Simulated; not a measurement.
**Offsets and T(E) for GaN/MgO**

Wanted: offsets, T(E) and decay with thickness for GaN/MgO. The lead is GaN rock salt(001) and the layer set into it MgO rock salt(001), on a common net of side 3.019 Å (+0.0 % and +0.5 % against typed lattice constants near PBE's). Layer spacings come from each crystal relaxed along the normal on that net, and the joins take the mean spacing. The first steps treat the bulk crystals alone.

Calculated with an electronic-structure code; PBE DFT, plane waves, PAW files, in the first sound run; inputs show where later runs differ.

### 1. Starting point

It takes space group I4/mmm (No. 139, tetragonal). Conventional cell: a = 3.019 Å, b = 3.019 Å, c = 4.236 Å, α = 90.00°, β = 90.00°, γ = 90.00°. Nearest to O lie 6 Mg at 2.12 to 2.13 Å. Mg has 6 O at 2.12 to 2.13 Å nearest. Farther neighbours and most contacts between anions are not listed.

### 2. Relaxing along the normal, strain 0.0046, crystal MgO rock salt(001)

The crystal is held to the common net and relaxed along the normal.

Input file input.yaml:

```yaml
crystal:
  lattice:
    - [3.019, 0.0, 0.0]
    - [0.0, 3.019, 0.0]
    - [0.0, 0.0, 4.2363424786]
  atoms:
    - { symbol: O, position: [0.0, 0.0, 0.0] }
    - { symbol: Mg, position: [0.5, 0.5, 0.0] }
    - { symbol: O, position: [0.5, 0.5, 0.5] }
    - { symbol: Mg, position: [0.0, 0.0, 0.5] }
kpoints:
  mp_grid: { grid: [8, 8, 6] }
scf:
  occupations: { method: fixed }
  max_iter: 120
hamiltonian:
  xc: pbe
output: {}
relax:
  f_tol: 0.01
  max_steps: 40
  cell: { fix: [a, b, angles] }
```

Command:

```console
$ dft run input.yaml --threads 4 --pin off --max-ram 10240MiB --backend cpu --events-out ev --progress --plain --runs-dir out
```

Numbers of over 12 decimals in the logs are rounded to 6 here.

The log of the run:

```text
Engine: dft, x86_64-unknown-linux-gnu
Pseudopotentials: kind: paw
Pseudopotential: O, paw, valence charge 6, recommended cutoff 420 eV (normal), O.paw
Pseudopotential: Mg, paw, valence charge 10, recommended cutoff 420 eV (normal), Mg.paw
Functional definition: PBE
  parameter kappa = 0.804
  parameter beta = 0.066725
  exchange = pbe_x(kappa = kappa, mu = beta*pi^2/3)
  correlation = pbe_c(beta = beta)
Crystal: 4 atoms, lattice volume = 38.612 Å³
Basis set: ecut = 420 eV, 727 PW (Γ), exchange–correlation on 48×48×60 points (8 copies of the dense FFT grid, shifted against one another)
Bands: 20, of which v1, the nominal top of the filled ones, is band 16 counted from 1 (15 counted from 0)
Symmetry: 32 space group operations
Space group: I4/mmm (ITA 139), of the structure as read, at distance tolerance 3.4e-5 Å
k-points: 60 of 384
Non-local potential: O, projectors of the file, l = 0: 2, l = 1: 2, l = 2: 1
Non-local potential: Mg, projectors of the file, l = 0: 3, l = 1: 2, l = 2: 1
PAW form: soft (Blöchl's): semilocal exchange-correlation on the pseudo side does not see the compensation charge
PAW one-centre angular grid: O, 110 points (default); XC on 64 Gauss nodes
PAW one-centre angular grid: Mg, 110 points (default); XC on 64 Gauss nodes
Initial density: superposition of atomic densities (neutral atoms: chi_scale 0, normalization atom), corrected by the library's trained network
Initial wavefunctions: pseudopotential atomic-orbital guess
Functional: x = pbe(κ = 0.804, μ = 0.219515), c = pbe(β = 0.066725)
SCF iter   1: F=—  HF=-4988.277160 eV  |F-HF|=—  |Δ(HF+E_count)|=         —  Δρ=5.32e-4  dr2=1.96e-5  ethr=1.77e-3  ⟨swp⟩=4.7  Hψ=4950  notcnv=0  defer=91
preconditioner: auto → none  [insulator: Δε(μ)=4.425 eV  Ē_g=15.597 eV  n_scr=14 (ndim 8)  ℏωp=23.9 eV  f_vac=0.000  ε∞_Penn≈3.3]
SCF iter   2: F=—  HF=-4988.276783 eV  |F-HF|=—  |Δ(HF+E_count)|=   3.77e-4  Δρ=2.85e-4  dr2=7.36e-6  ethr=6.12e-8  ⟨swp⟩=2.6  Hψ=2811  notcnv=0  defer=118
SCF iter   3: F=—  HF=-4988.276842 eV  |F-HF|=—  |Δ(HF+E_count)|=   5.87e-5  Δρ=1.46e-4  dr2=1.63e-6  ethr=2.30e-8  ⟨swp⟩=2.0  Hψ=1679  notcnv=0  defer=120
iter 4 did not close the SCF: its close was put off for the readings that it lacked (scf_convergence_deferred on its scf_iter line)
SCF iter   4: F=-4988.276865 eV  HF=-4988.276864 eV  |F-HF|=6.76e-7  |Δ(HF+E_count)|=   2.26e-5  Δρ=2.45e-5  dr2=2.53e-8  ethr=5.08e-9  ⟨swp⟩=2.0  Hψ=1684  notcnv=0  defer=118
iter 5 did not close the SCF: its close was put off for the readings that it lacked (scf_convergence_deferred on its scf_iter line)
SCF iter   5: F=-4988.276865 eV  HF=-4988.276865 eV  |F-HF|=8.14e-9  |Δ(HF+E_count)|=   6.83e-7  Δρ=6.09e-6  dr2=4.39e-9  ethr=7.91e-11  ⟨swp⟩=2.0  Hψ=2160  notcnv=0  defer=118
SCF iter   6: F=-4988.276865 eV  HF=-4988.276865 eV  |F-HF|=1.17e-10  |Δ(HF+E_count)|=   1.05e-8  Δρ=8.18e-7  dr2=1.18e-10  ethr=1.37e-11  ⟨swp⟩=1.9  Hψ=3703  notcnv=0
SCF 1 converged in 6 iterations: F = -4988.276865 eV  dr2 = 1.18e-10
  greatest PAW one-centre occupation: 1.000 electrons in one spin orbital (limit 2), on the Mg atom at site 3 (counted from 0), in its partial waves of l = 0
relax step   1: F+E_penalty+E_count = -4988.27686492 eV  Δ(F+E_penalty+E_count) = +0.000e0 eV  max|allowed force component| = 5.245e-30 eV/Å  Δτ_max = 0.0000 Å  P = -0.462 GPa  Ω = 38.612 Å³  fix = [a, b, alpha, beta, gamma]  reactions: a -0.919, b -0.919 GPa  (6 SCF iters, dr2 threshold 1.00e-7 eV, accepted)
Crystal: 4 atoms, lattice volume = 38.629 Å³
Initial density: handed on by an earlier stage of this run
Initial wavefunctions: those handed on with the density
iter 1 solved again at ethr=3.06e-9 eV; its pass at ethr=3.10e-3 eV (dr2=9.80e-7 eV) is discarded
SCF iter   1: F=—  HF=-4988.277120 eV  |F-HF|=—  |Δ(HF+E_count)|=         —  Δρ=6.45e-5  dr2=1.13e-6  ethr=3.06e-9  ⟨swp⟩=2.0  Hψ=5451  notcnv=0  defer=22
automatic band count: iteration 1 solves 19 bands in place of 20: the levels show a gap, and the empty bands left out lie too high to hold charge; the band table lists the bands solved (type scf.n_extra_bands for more)
preconditioner: auto → none  [insulator: Δε(μ)=4.420 eV  Ē_g=15.070 eV  n_scr=14 (ndim 8)  ℏωp=23.9 eV  f_vac=0.000  ε∞_Penn≈3.5]
SCF iter   2: F=—  HF=-4988.276842 eV  |F-HF|=—  |Δ(HF+E_count)|=   2.78e-4  Δρ=3.15e-5  dr2=2.60e-7  ethr=1.25e-9  ⟨swp⟩=3.0  Hψ=4862  notcnv=0
SCF iter   3: F=-4988.276842 eV  HF=-4988.276842 eV  |F-HF|=2.06e-8  |Δ(HF+E_count)|=   5.38e-8  Δρ=1.39e-5  dr2=6.00e-8  ethr=8.12e-10  ⟨swp⟩=2.7  Hψ=3957  notcnv=0
SCF 2 converged in 3 iterations: F = -4988.276842 eV  dr2 = 6.00e-8
relax step   2: F+E_penalty+E_count = -4988.27684231 eV  Δ(F+E_penalty+E_count) = +2.261e-5 eV  max|allowed force component| = 8.184e-30 eV/Å  Δτ_max = 0.0000 Å  P = -0.532 GPa  Ω = 38.629 Å³  energy of the carried Pulay correction = -6.402e-5 eV  fix = [a, b, alpha, beta, gamma]  reactions: a -0.960, b -0.960 GPa  (3 SCF iters, dr2 threshold 4.00e-7 eV, accepted)
Crystal: 4 atoms, lattice volume = 38.672 Å³
iter 1 solved again at ethr=2.32e-8 eV; its pass at ethr=3.10e-3 eV (dr2=7.42e-6 eV) is discarded
SCF iter   1: F=—  HF=-4988.277008 eV  |F-HF|=—  |Δ(HF+E_count)|=         —  Δρ=1.71e-4  dr2=8.50e-6  ethr=2.32e-8  ⟨swp⟩=2.0  Hψ=5450  notcnv=0  defer=10
automatic band count: iteration 1 solves 19 bands in place of 20: the levels show a gap, and the empty bands left out lie too high to hold charge; the band table lists the bands solved (type scf.n_extra_bands for more)
preconditioner: auto → none  [insulator: Δε(μ)=4.411 eV  Ē_g=15.060 eV  n_scr=14 (ndim 8)  ℏωp=23.9 eV  f_vac=0.000  ε∞_Penn≈3.5]
SCF iter   2: F=—  HF=-4988.276724 eV  |F-HF|=—  |Δ(HF+E_count)|=   2.84e-4  Δρ=8.04e-5  dr2=1.71e-6  ethr=2.32e-8  ⟨swp⟩=2.0  Hψ=2100  notcnv=0  defer=22
SCF iter   3: F=—  HF=-4988.276723 eV  |F-HF|=—  |Δ(HF+E_count)|=   3.55e-7  Δρ=3.77e-5  dr2=4.45e-7  ethr=5.33e-9  ⟨swp⟩=2.0  Hψ=1570  notcnv=0  defer=18
SCF iter   4: F=-4988.276723 eV  HF=-4988.276723 eV  |F-HF|=4.48e-10  |Δ(HF+E_count)|=   6.68e-8  Δρ=5.51e-6  dr2=3.79e-9  ethr=8.18e-10  ⟨swp⟩=4.0  Hψ=3767  notcnv=0
SCF 3 converged in 4 iterations: F = -4988.276723 eV  dr2 = 3.79e-9
relax step   3: F+E_penalty+E_count = -4988.27672316 eV  Δ(F+E_penalty+E_count) = +1.192e-4 eV  max|allowed force component| = 2.354e-30 eV/Å  Δτ_max = 0.0000 Å  P = -0.712 GPa  Ω = 38.672 Å³  energy of the carried Pulay correction = -2.268e-4 eV  fix = [a, b, alpha, beta, gamma]  reactions: a -1.066, b -1.066 GPa  (4 SCF iters, dr2 threshold 2.62e-7 eV, accepted)
Initial wavefunctions: pseudopotential atomic-orbital guess (no wavefunctions were taken with the density)
iter 1 solved again at ethr=2.73e-9 eV; its pass at ethr=3.10e-3 eV (dr2=8.72e-7 eV) is discarded
SCF iter   1: F=—  HF=-4988.277187 eV  |F-HF|=—  |Δ(HF+E_count)|=         —  Δρ=1.83e-5  dr2=2.51e-8  ethr=2.73e-9  ⟨swp⟩=3.4  Hψ=8650  notcnv=0  defer=118
preconditioner: auto → none  [insulator: Δε(μ)=4.411 eV  Ē_g=15.580 eV  n_scr=14 (ndim 8)  ℏωp=23.9 eV  f_vac=0.000  ε∞_Penn≈3.4]
SCF iter   2: F=—  HF=-4988.276905 eV  |F-HF|=—  |Δ(HF+E_count)|=   2.81e-4  Δρ=9.65e-6  dr2=7.45e-9  ethr=7.84e-11  ⟨swp⟩=3.0  Hψ=2828  notcnv=0  defer=117
SCF iter   3: F=—  HF=-4988.276905 eV  |F-HF|=—  |Δ(HF+E_count)|=   1.25e-8  Δρ=5.94e-6  dr2=2.87e-9  ethr=2.33e-11  ⟨swp⟩=2.1  Hψ=2162  notcnv=0  defer=117
SCF iter   4: F=—  HF=-4988.276905 eV  |F-HF|=—  |Δ(HF+E_count)|=   1.08e-8  Δρ=2.36e-6  dr2=1.40e-9  ethr=8.98e-12  ⟨swp⟩=2.3  Hψ=2049  notcnv=0  defer=117
SCF iter   5: F=-4988.276905 eV  HF=-4988.276905 eV  |F-HF|=1.27e-11  |Δ(HF+E_count)|=  2.59e-10  Δρ=4.19e-7  dr2=2.29e-11  ethr=1.00e-12  ⟨swp⟩=3.0  Hψ=4977  notcnv=0
SCF 4 converged in 5 iterations: F = -4988.276905 eV  dr2 = 2.29e-11
relax step   4: F+E_penalty+E_count = -4988.27690550 eV  Δ(F+E_penalty+E_count) = -1.823e-4 eV  max|allowed force component| = 8.838e-30 eV/Å  Δτ_max = 0.0000 Å  P = -0.700 GPa  Ω = 38.672 Å³  fix = [a, b, alpha, beta, gamma]  reactions: a -1.060, b -1.060 GPa  stress off target by 1.93e-2 GPa on what of the cell is left free  SCF on the basis re-selected at this cell (its energy is not comparable with the rows above)  (5 SCF iters)
basis re-selected at this cell: Δ(F+E_penalty+E_count) = -1.823e-4 eV, ΔP = +0.011 GPa vs the last step (what re-selecting the basis moved, of the pressure what is left beyond the Pulay correction that the steps carried, after the strain that the cell walked since its last selection, with what the two solves' SCF thresholds leave and, on support functions, any second-order correction that the steps lacked; it is no m [...]
SCF converged after 5 iterations
Free energy (F): -4988.276905 eV
Harris-Foulkes:  -4988.276905 eV  (|F-HF|=1.27e-11)
Internal energy: -4988.276905 eV  (E = F + TS)
E sigma→0 (E₀):  -4988.276905 eV
Fermi energy:    7.720555 eV
--- Per-component energies (eV) ---
  E_band       = -599.291731
  E_kinetic    = 509.739299
  E_local      = -3248.099625  (includes V_loc(G=0)·N_el)
  E_nonlocal   = 285.492717
  E_hartree    = 1124.138798
  E_xc         = -209.959570
  E_vxc        = -269.014840  (∫ρ·V_xc dr)
  E_paw        = -900.305207  (= ΣΔE_a)
  E_vpaw       = -125.691735  (= ΣTr[D̂ρ^β])
  E_aug_tail   = 0.004924  (compensation charges beyond the density's cutoff)
  E_ewald      = -2549.288241
  E_smearing   = -0.000000  (= −TS)
  E_closure    = -0.000000  (closes the sum)
  Σ components = -4988.276905   (vs F -4988.276905, Δ=0.00e0)
--- Forces (eV/Å), atoms counted from 1 ---
  atom   1  O     -0.00000000     0.00000000     0.00000000
  atom   2  Mg     0.00000000     0.00000000     0.00000000
  atom   3  O      0.00000000     0.00000000    -0.00000000
  atom   4  Mg    -0.00000000    -0.00000000     0.00000000
  max |Σ_I F_I| component: 1.51e-29 eV/Å
--- Stress (GPa, compression-positive) ---
       -1.059974       0.000000       0.000000
        0.000000      -1.059974       0.000000
        0.000000       0.000000       0.019270
  P = ⅓ Tr σ = -0.7002 GPa (-7.002 kbar)
--- Relaxed structure (3 steps of the walk, 3 accepted, 1 SCFs on fresh bases) ---
  F+E_penalty+E_count = -4988.27690550 eV   max|allowed force component| = 8.838e-30 eV/Å   (the final SCF, on the basis selected at the relaxed cell)
  cell:  # Å, volume = 38.6724 Å³
    - [3.019, 0, 0.0]
    - [0, 3.019, 0.0]
    - [0.0, 0.0, 4.243020]
  atoms:
    - { symbol: O, position: [0, 0, 0.0] }
    - { symbol: Mg, position: [0.5, 0.5, 0.0] }
    - { symbol: O, position: [0.5, 0.5, 0.500000] }
    - { symbol: Mg, position: [0, 0, 0.500000] }
```

Run time: 0.82 s. Hardware: 4 threads of AMD EPYC 9R45, shared host; peak memory 0.38 GiB.

Relaxation path:

```
step  energy less that of the first step (eV)  largest force component (eV/Å)  pressure (GPa)  volume (Å³)
   1                                   0.0000                          0.0000           -0.46        38.61
   2                                   0.0000                          0.0000           -0.53        38.63
   3                                   0.0001                          0.0000           -0.71        38.67
  4*                                   0.0000                          0.0000           -0.70        38.67
```

Relaxation steps marked * repeat the geometry before them on a plane-wave basis chosen anew for their cell, so energy and pressure can jump there.

The run keeps the 32 symmetry operations that it works with, so distortions that break them were not tested.

```
conventional cell, symmetrised  before  after  change
                         a (Å)   3.019  3.019  +0.0 %
                         b (Å)   3.019  3.019  +0.0 %
                         c (Å)   4.236  4.243  +0.2 %
              volume (Å³/atom)    9.65   9.67  +0.2 %
```

The relaxed structure:

```cif
data_structure
_symmetry_space_group_name_H-M 'P 1'
_symmetry_Int_Tables_number 1
_cell_length_a 3.0190
_cell_length_b 3.0190
_cell_length_c 4.2430
_cell_angle_alpha 90.000
_cell_angle_beta 90.000
_cell_angle_gamma 90.000
_cell_volume 38.67
loop_
_atom_site_label
_atom_site_type_symbol
_atom_site_fract_x
_atom_site_fract_y
_atom_site_fract_z
_atom_site_occupancy
O1 O 0.00000 0.00000 0.00000 1
Mg2 Mg 0.50000 0.50000 0.00000 1
O3 O 0.50000 0.50000 0.50000 1
Mg4 Mg 0.00000 0.00000 0.50000 1
```

Numbers from this step:

| Item | Value |
| --- | --- |
| free energy | -4988.2769 eV |
| Fermi energy | 7.721 eV |
| pressure | -0.7002 GPa |

The cell grew by 0.2 % in volume.

### 3. The bulk crystal and its band edges, strain 0.0046, crystal MgO rock salt(001)

The band edges of this cell are searched, off the mesh as well.

input.yaml: that of step 2 with these lines changed.

```diff
@@ -4,3 +4,3 @@
     - [0.0, 3.019, 0.0]
-    - [0.0, 0.0, 4.2363424786]
+    - [0.0, 0.0, 4.2430197858]
   atoms:
@@ -12,2 +12,3 @@
   mp_grid: { grid: [8, 8, 6] }
+  band_path: { path: [VBM, CBM], npoints: 24 }
 scf:
@@ -17,6 +18,7 @@
   xc: pbe
-output: {}
-relax:
-  f_tol: 0.01
-  max_steps: 40
-  cell: { fix: [a, b, angles] }
+output:
+  eigenvalues: true
+checkpoint:
+  write: MgO.run
+  compress: false
+  write_wavefunctions: false
```

The log of the run:

```text
[...]
Crystal: 4 atoms, lattice volume = 38.672 Å³
Basis set: ecut = 420 eV, 727 PW (Γ)
Bands: 20, of which v1, the nominal top of the filled ones, is band 16 counted from 1 (15 counted from 0)
Symmetry: 32 space group operations
[...]
k-points: 60 of 384
[...]
SCF iter   1: F=—  HF=-4988.277174 eV  |F-HF|=—  |Δ(HF+E_count)|=         —  Δρ=5.32e-4  dr2=1.99e-5  ethr=1.77e-3  ⟨swp⟩=4.7  Hψ=4947  notcnv=0  defer=90
[...]
SCF iter   6: F=-4988.277134 eV  HF=-4988.277134 eV  |F-HF|=1.42e-10  |Δ(HF+E_count)|=   1.13e-8  Δρ=8.33e-7  dr2=1.19e-10  ethr=1.21e-11  ⟨swp⟩=4.2  Hψ=4774  notcnv=0
SCF 1 converged in 6 iterations: F = -4988.277134 eV  dr2 = 1.19e-10
[...]
NSCF: frozen V_eff on 40 k-points
[...]
SCF converged after 6 iterations
Free energy (F): -4988.277134 eV
[...]
Internal energy: -4988.277134 eV  (E = F + TS)
E sigma→0 (E₀):  -4988.277134 eV
Fermi energy:    7.720536 eV
[...]
--- Band table (eV; the first three rows and the last of 60) ---
  k-point 0: bands = [... 12 lower, 6.4056, 7.7057, 7.7205, 7.7205, 12.1312, 16.7737, 17.3354, 20.5167]
  k-point 1: bands = [... 12 lower, 6.4804, 7.1843, 7.6144, 7.6144, 12.7360, 16.9989, 17.2564, 20.5918]
  k-point 2: bands = [... 12 lower, 6.6924, 6.6924, 7.3433, 7.3433, 14.0294, 16.6546, 17.6724, 20.3109]
  k-point 59: bands = [... 12 lower, 4.8940, 4.8940, 5.9905, 5.9905, 19.1442, 19.1442, 19.1442, 19.1442]
```

It took 0.63 s on 4 threads; peak memory 0.38 GiB.

Numbers from this step:

```
free energy         : -4988.2771 eV
gap on the k-mesh   : 4.411 eV
gap on path         : 4.411 eV, by band count; negative where bands overlap
edge places on path : 0, 0 1/A along the path
```

Levels at VBM (eV): -3.91, -1.31, -1.31, -0.01, 0.00, 0.00, 4.41.

The searched edges give 4.41 eV, as on the mesh.

[end of part 1 of 6]

[Logs are printed without paths, hosts, clocks, repeated set-up lines and the standing remarks that a program may print on its own settings, such as how far it seeks lower states.]

[Hosts, paths, dates, database ids (printed as entryN), source tags and the programs' standing remarks are cut or masked in the printed files.]
